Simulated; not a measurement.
**Li2O (111) on Al(111): work function and capacitance**

Aim: how a film of Li2O (111) changes the work function of Al(111), and how thick it looks to a field.

Method: plane-wave DFT, PBE-D3(BJ), built-in PAW.

### Step 1. Starting point

The cell holds 16 atoms: 16 Al. Cell: a = 5.658 Å, b = 5.658 Å, c = 25.083 Å, α = 90.0°, β = 90.0°, γ = 120.0°. Vacuum lies along c.

### Step 2. The bare metal

The metal alone, strained to the film's lattice, gives the work function from which the change is counted. The dipole correction removes the false field that a one-sided slab makes across the periodic vacuum, so each face gets a flat vacuum level of its own.

input.yaml reads:

```yaml
crystal:
  lattice:
    - [5.6583213099, 0.0, 0.0]
    - [-2.8291606562, 4.9002499864, 0.0]
    - [0.0, 0.0, 25.0833969984]
  atoms:
    - { symbol: Al, position: [0.0, 0.0, 0.358803076] }
    - { symbol: Al, position: [0.0, 0.5, 0.358803076] }
    - { symbol: Al, position: [0.5, 0.0, 0.358803076] }
    - { symbol: Al, position: [0.5, 0.5, 0.358803076] }
    - { symbol: Al, position: [0.33333333, 0.16666667, 0.4529343587] }
    - { symbol: Al, position: [0.33333333, 0.66666667, 0.4529343587] }
    - { symbol: Al, position: [0.83333333, 0.16666667, 0.4529343587] }
    - { symbol: Al, position: [0.83333333, 0.66666667, 0.4529343587] }
    - { symbol: Al, position: [0.16666667, 0.33333333, 0.5470656413] }
    - { symbol: Al, position: [0.16666667, 0.83333333, 0.5470656413] }
    - { symbol: Al, position: [0.66666667, 0.33333333, 0.5470656413] }
    - { symbol: Al, position: [0.66666667, 0.83333333, 0.5470656413] }
    - { symbol: Al, position: [0.0, 0.0, 0.641196924] }
    - { symbol: Al, position: [0.0, 0.5, 0.641196924] }
    - { symbol: Al, position: [0.5, 0.0, 0.641196924] }
    - { symbol: Al, position: [0.5, 0.5, 0.641196924] }
kpoints:
  mp_grid: { grid: [6, 6, 1] }
hamiltonian:
  xc: pbe
  dispersion: d3bj
scf:
  occupations: { method: fermi_dirac, width: 0.1 }
  convergence: { dr2_threshold: 1.0e-09 }
efield:
  axis: 3
  dipole_correction: true
  ramp_position: 0.97
  ramp_width: 0.06
relax:
  f_tol: 0.005
  max_steps: 90
  constraints: [{ sites: [0, 1, 2, 3, 4, 5, 6, 7] }]
output:
  write_potential: true
  write_density: true
  volumetric_format: npy
```

Run with:

```bash
dft run input.yaml --threads 4 --pin off --max-ram 8192MiB --backend cpu --events-out ev --progress --plain --runs-dir out
```

Planned after this: film on the metal, relaxed, 25 atoms, units 1; atoms held, 25 atoms, units 1, field 0.1 V/Å; single point, 25 atoms, units 1, field -0.1 V/Å; relaxing in the field, 25 atoms, units 1, field 0.1 V/Å; field on, atoms free, 25 atoms, units 1, field -0.1 V/Å; film on the metal, relaxed, 34 atoms, units 2; atoms held, 34 atoms, units 2, field 0.1 V/Å; single point, 34 atoms, units 2, field -0.1 V/Å; field on, atoms free, 34 atoms, units 2, field 0.1 V/Å; field on, atoms free, 34 atoms, units 2, field -0.1 V/Å; film on the metal, relaxed, 43 atoms, units 3; single point, 43 atoms, units 3, field 0.1 V/Å; atoms held, 43 atoms, units 3, field -0.1 V/Å; field on, atoms free, 43 atoms, units 3, field 0.1 V/Å; relaxing in the field, 43 atoms, units 3, field -0.1 V/Å; work function against thickness; the same run with other settings; varying the input.

Before running: what should come out for the work function with 3 units?

The thickest film changes the work function by -1.27 eV, to 2.79 eV; no ε of the film was obtained. The change is set by the first layers and then levels off. A fall is what compression of the metal's electron tail, or electrons passing from film to metal, would give.

```
work function of the strained metal : 4.06 eV
work function with 1 unit           : 2.96 eV
work function with 2 units          : 2.81 eV
work function with 3 units          : 2.79 eV
```

In some field runs the program warns of electrons in the vacuum, so the response of those films is left out. Film thickness counts from the metal's top layer to the film's top atom, and the fit includes the thinnest film, which has no interior. The metal is strained by -1.2 % against its tabulated lattice to fit the film, and one registry was run.

Measured cost of this study's runs, whether or not they are used above (PBE-D3(BJ), k-mesh 6×6×1, cutoff 420 eV), all on 4 threads of Arm Neoverse N1, shared host:

| run | formula | atoms | runs | wall time |
| --- | --- | --- | --- | --- |
| relaxation of atoms | Al | 16 | 1 | 27 s |
| relaxation of atoms | Li6Al16O3 | 25 | 3 | 1.7 to 2.1 min each |
| SCF | Li6Al16O3 | 25 | 2 | 50 to 54 s each |
| relaxation of atoms and DOS | Li6Al8O3 | 34 | 1 | 5.7 min |
| SCF | Li6Al8O3 | 34 | 2 | 1.7 to 1.8 min each |
| relaxation of atoms | Li6Al8O3 | 34 | 2 | 3.1 to 3.4 min each |
| relaxation of atoms | Li18Al16O9 | 43 | 3 | 6 to 7.5 min each |
| SCF | Li18Al16O9 | 43 | 2 | 3.1 to 3.4 min each |
| SCF (altered settings) | Li6Al16O3 | 25 | 2 | 31 to 32 s each |

[Logs are printed without paths, hosts, clocks, repeated set-up lines and the standing remarks that a program may print on its own settings, such as how far it seeks lower states.]

[Hosts, paths, dates, database ids (printed as entryN), source tags and the programs' standing remarks are cut or masked in the printed files.]

[Maps of the electrostatic potential energy from the program leave out the sawtooth potential of an applied field or a dipole correction, so their vacuum need not be flat; planar profiles and work functions include it.]
